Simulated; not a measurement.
Entries from a set of simulations; values are calculated unless marked as measured.

```cif
data_cuf
_symmetry_space_group_name_H-M 'P6_3mc'
_symmetry_Int_Tables_number 186
_cell_length_a 2.7534
_cell_length_b 2.7534
_cell_length_c 6.7522
_cell_angle_alpha 90.000
_cell_angle_beta 90.000
_cell_angle_gamma 120.000
_cell_volume 44.33
loop_
_atom_site_label
_atom_site_type_symbol
_atom_site_symmetry_multiplicity
_atom_site_Wyckoff_symbol
_atom_site_fract_x
_atom_site_fract_y
_atom_site_fract_z
_atom_site_occupancy
Cu1 Cu 2 b 0.33333 0.66667 0.04703 1
F1 F 2 b 0.33333 0.66667 0.32797 1
_calc_subject 'CuF (model cell, started as wurtzite): phonons and vibrational spectra'
_calc_method 'DFT PBEsol, scalar-relativistic, plane waves, PAW'
_calc_program 'unnamed code'
_calc_settings_of_one_run 'cutoff 420 eV, 15×15×6 k-mesh, 3×3×1 q-mesh, Methfessel-Paxton occupations, smearing width 0.15 eV'
_calc_cost '5 runs, 14 min in all on 4 threads of Arm Neoverse V2, shared host (the runs of this entry)'
_calc_notes 'The structure was built from a prototype and need not be the compound’s stable phase. This run has no spin polarisation, although Cu can carry a moment. The program’s warnings: eigensolver not converged, phonon interpolation lacks dipole term and vibrations at or below zero. The q mesh is too sparse to interpolate, so only the solved wavevectors are given. Where the field response was not run the interpolation lacks the dipole term, so the LO-TO splitting is missing from branches, density of states and sums. A phonon run warned that its eigensolver left some bands unconverged in a pass. The starting cell was built on a prototype and not taken from a measurement, so the phase need not exist. These are harmonic frequencies at zero temperature: anharmonic shifts, linewidths and thermal expansion are left out.'
_calc_space_group_after_relaxation_within_0p01_a 'P6_3mc'
_calc_volume_per_atom '11.1 Å³'
_calc_gap_on_the_k_mesh '0.0807 eV'
_calc_highest_optical_mode_at_the_zone_centre_no_lo_to_term '438 cm⁻¹'
_calc_lowest_optical_zone_centre_mode '-55.3 cm⁻¹'
_calc_lowest_mode_on_the_q_mesh_acoustic_modes_at_gamma_apart '-55.3 cm⁻¹'
_calc_imaginary_modes_on_the_3x3x1_q_mesh 'yes'
```

[Logs are printed without paths, hosts, clocks, repeated set-up lines and the standing remarks that a program may print on its own settings, such as how far it seeks lower states.]

[Hosts, paths, dates, database ids (printed as entryN), source tags and the programs' standing remarks are cut or masked in the printed files.]
